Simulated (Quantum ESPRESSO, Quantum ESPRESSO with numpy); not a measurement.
# Carriers in AlGaN2 ([0001] superlattice of 3 + 3 bilayers, cell built by hand), part 2 of 2

Wanted: the gap, valleys, effective masses and constant-relaxation-time transport of AlGaN2 ([0001] superlattice of 3 + 3 bilayers, cell built by hand).

Quantum ESPRESSO 7.5; DFT PBEsol, scalar-relativistic, plane waves, GBRV ultrasoft pseudopotentials.

So far. Step 6 (Bands along a path): The path shows a direct gap of 2.57 eV (valence top at Γ, conduction bottom at Γ). Step 7 (Curvature at the band edges): The refined gap is 2.567 eV, within a few meV of the value on the ground-state mesh.

The structure was built from a prototype and need not be the compound's stable phase.

## 8. Transport from the interpolated bands

The bands are interpolated by star functions and summed on a fine mesh. With rigid bands and one relaxation time τ, the Seebeck coefficient is free of τ and the conductivities scale with it.

This step: DFT PBEsol, scalar-relativistic, plane waves, GBRV ultrasoft pseudopotentials (Quantum ESPRESSO with numpy post-processing).

This step gave:

| Property | Result |
| --- | --- |
| hole density-of-states mass at 300 K | 3.17 m_e, all valleys |
| electron density-of-states mass at 300 K | 0.259 m_e, all valleys; rough where light |
| gap used | 2.567 eV |

Rigid bands, constant relaxation time; rows that the mesh does not resolve are left out; y agrees with x. Transport, by row, the first 40 of 46 rows:

| T (K) | doping (cm^-3, + holes) | mu - E_VBM (eV) | S x (uV/K) | S z (uV/K) | sigma/tau x (1/(Ω m s)) | sigma/tau z (1/(Ω m s)) | kappa_e/tau x (W/(m K s)) | kappa_e/tau z (W/(m K s)) | S² sigma/tau x (W/(m K² s)) | S² sigma/tau z (W/(m K² s)) | R_H, B along z (cm³/C) | Lorenz number (1e-8 V²/K²) | conductivity mass (m_e) | minority/majority carriers | mean S with tau ~ 1/DOS (uV/K) |
| --- | --- | --- | --- | --- | --- | --- | --- | --- | --- | --- | --- | --- | --- | --- | --- |
| 300 | -1.00e21 | 3.599 | -8.1 | -50.3 | 4.93e19 | 3.41e18 | 3.69e14 | 3.12e13 | 3.24e9 | 8.62e9 | -0.00629 | 2.51 | 0.828 | 4.90e-62 | 5.6 |
| 300 | -3.00e20 | 3.055 | -18.2 | 9.4 | 2.28e19 | 5.56e18 | 1.63e14 | 4.06e13 | 7.57e9 | 4.89e8 | -0.0208 | 2.38 | 0.495 | 2.30e-52 | -9.7 |
| 300 | -1.00e20 | 2.83 | -43.2 | -19 | 9.12e18 | 6.00e18 | 6.53e13 | 3.80e13 | 1.70e10 | 2.17e9 | -0.0624 | 2.32 | 0.349 | 4.00e-48 | -11.8 |
| 300 | -3.00e19 | 2.692 | -80.9 | -74.7 | 3.05e18 | 2.52e18 | 2.05e13 | 1.59e13 | 1.99e10 | 1.40e10 | -0.209 | 2.2 | 0.295 | 2.90e-45 | -52.2 |
| 300 | -3.00e18 | 2.572 | -229.7 | -228.6 | 3.30e17 | 2.80e17 | 1.89e12 | 1.55e12 | 1.74e10 | 1.46e10 | -2.08 | 1.89 | 0.27 | 2.90e-42 | -189.4 |
| 300 | -1.00e18 | 2.538 | -319.5 | -318.7 | 1.11e17 | 9.42e16 | 6.20e11 | 5.09e11 | 1.13e10 | 9.57e9 | -6.22 | 1.85 | 0.267 | 3.20e-41 | -276.7 |
| 300 | -1.00e17 | 2.477 | -515.6 | -515 | 1.12e16 | 9.46e15 | 6.15e10 | 5.05e10 | 2.96e9 | 2.51e9 | -62.1 | 1.82 | 0.266 | 3.50e-39 | -471.6 |
| 300 | 1.00e17 | 0.1876 | 794.7 | 829.7 | 2.73e15 | 3.73e13 | 1.16e10 | 2.14e8 | 1.72e9 | 25700000 | 123 | 1.42 | 1.54 | 3.60e-39 | 791 |
| 300 | 1.00e18 | 0.128 | 596.3 | 631.3 | 2.73e16 | 3.73e14 | 1.16e11 | 2.15e9 | 9.71e9 | 1.49e8 | 12.3 | 1.42 | 1.54 | 3.50e-41 | 592.6 |
| 300 | 3.00e18 | 0.0994 | 501.6 | 536.7 | 8.19e16 | 1.12e15 | 3.48e11 | 6.45e9 | 2.06e10 | 3.23e8 | 4.11 | 1.42 | 1.54 | 3.90e-42 | 497.8 |
| 300 | 1.00e19 | 0.0676 | 397.8 | 433.1 | 2.73e17 | 3.76e15 | 1.17e12 | 2.16e10 | 4.32e10 | 7.05e8 | 1.23 | 1.43 | 1.54 | 3.40e-43 | 393.9 |
| 300 | 3.00e19 | 0.0373 | 302.9 | 338.8 | 8.20e17 | 1.14e16 | 3.57e12 | 6.60e10 | 7.52e10 | 1.31e9 | 0.408 | 1.46 | 1.54 | 3.50e-44 | 298.9 |
| 300 | 1.00e20 | -8.00e-4 | 198.8 | 235.5 | 2.73e18 | 4.03e16 | 1.27e13 | 2.36e11 | 1.08e11 | 2.23e9 | 0.12 | 1.55 | 1.54 | 2.40e-45 | 193.9 |
| 300 | 3.00e20 | -0.052 | 107.1 | 138.9 | 8.07e18 | 1.43e17 | 4.37e13 | 9.05e11 | 9.26e10 | 2.75e9 | 0.0373 | 1.81 | 1.56 | 1.10e-46 | 99 |
| 300 | 1.00e21 | -0.1778 | 36.9 | 126.1 | 2.39e19 | 6.43e17 | 1.64e14 | 8.66e12 | 3.25e10 | 1.02e10 | 0.00814 | 2.32 | 1.75 | 2.60e-49 | 24.2 |
| 600 | -1.00e21 | 3.593 | -15.4 | -80 | 4.96e19 | 4.23e18 | 7.33e14 | 9.01e13 | 1.18e10 | 2.71e10 | -0.00628 | 2.51 | 0.818 | 1.90e-31 | 5.7 |
| 600 | -3.00e20 | 3.052 | -37.6 | 14.8 | 2.25e19 | 5.55e18 | 3.06e14 | 7.54e13 | 3.18e10 | 1.22e9 | -0.0209 | 2.27 | 0.502 | 2.20e-26 | -18.7 |
| 600 | -1.00e20 | 2.818 | -82.3 | -39.2 | 8.92e18 | 5.28e18 | 1.17e14 | 5.29e13 | 6.04e10 | 8.14e9 | -0.0627 | 2.07 | 0.366 | 6.10e-24 | -35.8 |
| 600 | -3.00e19 | 2.671 | -145.9 | -123.8 | 2.94e18 | 2.24e18 | 3.65e13 | 2.11e13 | 6.25e10 | 3.44e10 | -0.209 | 1.93 | 0.313 | 3.50e-22 | -97.1 |
| 600 | -1.00e19 | 2.584 | -224.1 | -208.3 | 1.02e18 | 8.13e17 | 1.20e13 | 7.42e12 | 5.10e10 | 3.53e10 | -0.628 | 1.84 | 0.297 | 5.70e-21 | -174.3 |
| 600 | -3.00e18 | 2.51 | -321.3 | -307.6 | 3.09e17 | 2.51e17 | 3.54e12 | 2.25e12 | 3.19e10 | 2.37e10 | -2.09 | 1.79 | 0.292 | 7.90e-20 | -270.5 |
| 600 | -1.00e18 | 2.45 | -414 | -401 | 1.04e17 | 8.43e16 | 1.18e12 | 7.52e11 | 1.78e10 | 1.36e10 | -6.28 | 1.77 | 0.29 | 7.60e-19 | -362.8 |
| 600 | -1.00e17 | 2.329 | -611.5 | -598.8 | 1.04e16 | 8.46e15 | 1.17e11 | 7.53e10 | 3.88e9 | 3.03e9 | -62.8 | 1.77 | 0.289 | 7.80e-17 | -560.1 |
| 600 | 1.00e17 | 0.4113 | 852.7 | 956.5 | 2.62e15 | 5.74e13 | 2.28e10 | 1.32e9 | 1.90e9 | 52500000 | 110 | 1.48 | 1.6 | 7.80e-17 | 838.8 |
| 600 | 1.00e18 | 0.2922 | 654.2 | 758.1 | 2.62e16 | 5.74e14 | 2.28e11 | 1.32e10 | 1.12e10 | 3.30e8 | 11 | 1.48 | 1.6 | 7.80e-19 | 640.4 |
| 600 | 3.00e18 | 0.2352 | 559.6 | 663.5 | 7.85e16 | 1.72e15 | 6.86e11 | 3.98e10 | 2.46e10 | 7.59e8 | 3.65 | 1.48 | 1.6 | 8.60e-20 | 545.7 |
| 600 | 1.00e19 | 0.1723 | 455.8 | 560 | 2.62e17 | 5.77e15 | 2.29e12 | 1.33e11 | 5.44e10 | 1.81e9 | 1.09 | 1.49 | 1.6 | 7.70e-21 | 441.8 |
| 600 | 3.00e19 | 0.1137 | 361.1 | 466.2 | 7.84e17 | 1.75e16 | 6.94e12 | 4.06e11 | 1.02e11 | 3.81e9 | 0.363 | 1.5 | 1.6 | 8.20e-22 | 346.9 |
| 600 | 1.00e20 | 0.0449 | 257.6 | 365.7 | 2.60e18 | 6.11e16 | 2.38e13 | 1.43e12 | 1.72e11 | 8.16e9 | 0.107 | 1.56 | 1.61 | 6.50e-23 | 242.4 |
| 600 | 3.00e20 | -0.0315 | 164.7 | 282.4 | 7.63e18 | 2.09e17 | 7.73e13 | 4.94e12 | 2.07e11 | 1.67e10 | 0.0337 | 1.72 | 1.64 | 5.00e-24 | 146.6 |
| 600 | 1.00e21 | -0.1684 | 79.9 | 216.6 | 2.30e19 | 1.29e18 | 3.02e14 | 2.12e13 | 1.47e11 | 6.06e10 | 0.00797 | 2.21 | 1.79 | 1.10e-25 | 49.4 |
| 900 | -3.00e20 | 3.046 | -55.7 | 12.5 | 2.20e19 | 5.43e18 | 4.22e14 | 9.66e13 | 6.85e10 | 8.53e8 | -0.0211 | 2.11 | 0.512 | 1.30e-17 | -27.5 |
| 900 | -1.00e20 | 2.8 | -114.3 | -58.9 | 8.63e18 | 4.57e18 | 1.55e14 | 5.51e13 | 1.13e11 | 1.58e10 | -0.0631 | 1.86 | 0.387 | 9.30e-16 | -61.8 |
| 900 | -3.00e19 | 2.636 | -193.3 | -154.4 | 2.80e18 | 1.90e18 | 4.85e13 | 2.06e13 | 1.05e11 | 4.53e10 | -0.21 | 1.74 | 0.338 | 2.60e-14 | -135.4 |
| 900 | -1.00e19 | 2.528 | -278.4 | -245.2 | 9.61e17 | 6.92e17 | 1.62e13 | 7.28e12 | 7.45e10 | 4.16e10 | -0.632 | 1.69 | 0.324 | 3.10e-13 | -219.9 |
| 900 | -3.00e18 | 2.426 | -378.4 | -347.4 | 2.91e17 | 2.14e17 | 4.86e12 | 2.23e12 | 4.17e10 | 2.58e10 | -2.1 | 1.67 | 0.318 | 3.90e-12 | -319.6 |
| 900 | -1.00e18 | 2.338 | -472 | -441.6 | 9.75e16 | 7.18e16 | 1.62e12 | 7.47e11 | 2.17e10 | 1.40e10 | -6.31 | 1.66 | 0.317 | 3.60e-11 | -413.1 |
| 900 | -1.00e17 | 2.158 | -670 | -639.8 | 9.76e15 | 7.21e15 | 1.62e11 | 7.49e10 | 4.38e9 | 2.95e9 | -63.1 | 1.66 | 0.316 | 3.70e-9 | -611 |
| 900 | 1.00e17 | 0.6517 | 895 | 1044 | 2.46e15 | 1.00e14 | 3.62e10 | 2.84e9 | 1.97e9 | 1.10e8 | 99.4 | 1.66 | 1.68 | 3.70e-9 | 867.8 |
| 900 | 1.00e18 | 0.473 | 696.5 | 845.8 | 2.46e16 | 1.00e15 | 3.62e11 | 2.84e10 | 1.20e10 | 7.19e8 | 9.94 | 1.66 | 1.68 | 3.70e-11 | 669.4 |

Mean of the diagonal. Seebeck coefficient against p-type doping:

| p-type doping (cm^-3) | 300 K (μV/K) | 600 K (μV/K) | 900 K (μV/K) |
| --- | --- | --- | --- |
| 1.0e17 | 806 | 887 | 945 |
| 1.0e18 | 608 | 689 | 746 |
| 3.0e18 | 513 | 594 | 652 |
| 1.0e19 | 410 | 490 | 548 |
| 3.0e19 | 315 | 396 | 453 |
| 1.0e20 | 211 | 294 | 350 |
| 3.0e20 | 118 | 204 | 258 |
| 1.0e21 | 66.6 | 126 | 163 |

Table of density of states by energy, zero at the valence-band maximum; read off at these points:

energy (eV), density of states (states/eV/cell) and a bar:
```
     -1.4       13.7 ##############################
     -1.2        8.9 ####################
     -1.0        6.2 ##############
     -0.8        3.8 ########
     -0.6        2.6 ######
     -0.4        2.0 ####
     -0.2        0.9 ##
      0.0        0.4 #
      0.2        0.0 
      0.4        0.0 
      0.6        0.0 
      0.8        0.0 
      1.0        0.0 
      1.2        0.0 
      1.4        0.0 
      1.6        0.0 
      1.8        0.0 
      2.0        0.0 
      2.2        0.0 
      2.4        0.0 
      2.6        0.0 
      2.8        0.1 
      3.0        0.1 
      3.2        0.2 
      3.4        0.2 
      3.6        0.2 
      3.8        0.3 #
      4.0        0.4 #
```

Settings: bands on 18×18×4 points, 787 star functions (5 a point), sums on 105×105×20; no shift of the gap.

The thermal density-of-states mass of electrons, 0.26 mₑ, agrees with 0.25 mₑ from the curvature and the valley count.

## 9. Outcome

| Quantity | Value |
| --- | --- |
| gap | 2.567 eV, direct |
| valence-band maximum | Γ |
| conduction-band minimum | Γ |
| electron masses (mₑ) | 0.241, 0.241, 0.267 |
| hole masses along [100], from the top branch down (mₑ) | 1.79, 0.249 |
| hole masses along [001], from the top branch down (mₑ) | 53.3, 53.3 |
| Seebeck coefficient at 300 K, p-type 1e19 cm⁻³ (x, y, z) | 398, 398, 433 µV/K |

In words: AlGaN2 ([0001] superlattice of 3 + 3 bilayers, cell built by hand) has a direct gap of 2.57 eV at this level, from Γ to Γ, with conductivity masses of 0.25 mₑ (from the curvature) for electrons and 1.5 mₑ (thermal average) for holes. The conduction valley is nearly isotropic. The valence top is 2-fold degenerate, so holes have several branches whose masses depend on direction. At 1e20 cm⁻³ and 300 K the power factor over τ is larger for holes, by a factor of 6.0; equal relaxation times are assumed, which favours heavy bands. Between 1e17 and 1e18 cm⁻³ the Seebeck coefficient of holes falls by 198 µV/K, the (k/e) ln 10 = 198 µV/K a decade of a non-degenerate gas. At 300 K and 1e18 cm⁻³ the holes give a Lorenz number of 1.42e-8 V²/K², against 1.86e-8 for one parabolic band: bands that are flat along one direction or narrow against kT pull it down (1.49e-8 in two dimensions). Semilocal functionals usually give gaps that are too small, and light masses that are too light along with them. Spin–orbit coupling is left out, which can shift and split bands of the heavier elements. The cell was built by hand with ideal stacking and relaxed free-standing, without a substrate.

Measured cost of this study's runs, whether or not they are used above (Quantum ESPRESSO's pw.x, PBEsol, AlGaN2, 12 atoms, cutoff 45 Ry), all on 4 MPI ranks of Arm Neoverse N1, shared host:

| run | k-mesh | dense mesh | runs | wall time |
| --- | --- | --- | --- | --- |
| SCF | 6×6×2 | – | 1 | 2.1 min |
| cell relaxation | 9×9×2 | – | 1 | 18 min |
| SCF | 9×9×2 | – | 1 | 3.1 min |
| states at fixed density | 18×18×4 | 18×18×4 | 1 | 5.2 min |
| bands at fixed density | – | – | 2 | 2.8 to 3.5 min each |

Each time is that of one step. Some steps read the files of earlier runs, which need not all be listed here.

[Launcher and loader lines and one remark on files are left out of these logs.]

[Logs are printed without paths, hosts, clocks, repeated set-up lines and the standing remarks that a program may print on its own settings, such as how far it seeks lower states.]

[Hosts, paths, dates, database ids (printed as entryN), source tags and the programs' standing remarks are cut or masked in the printed files.]
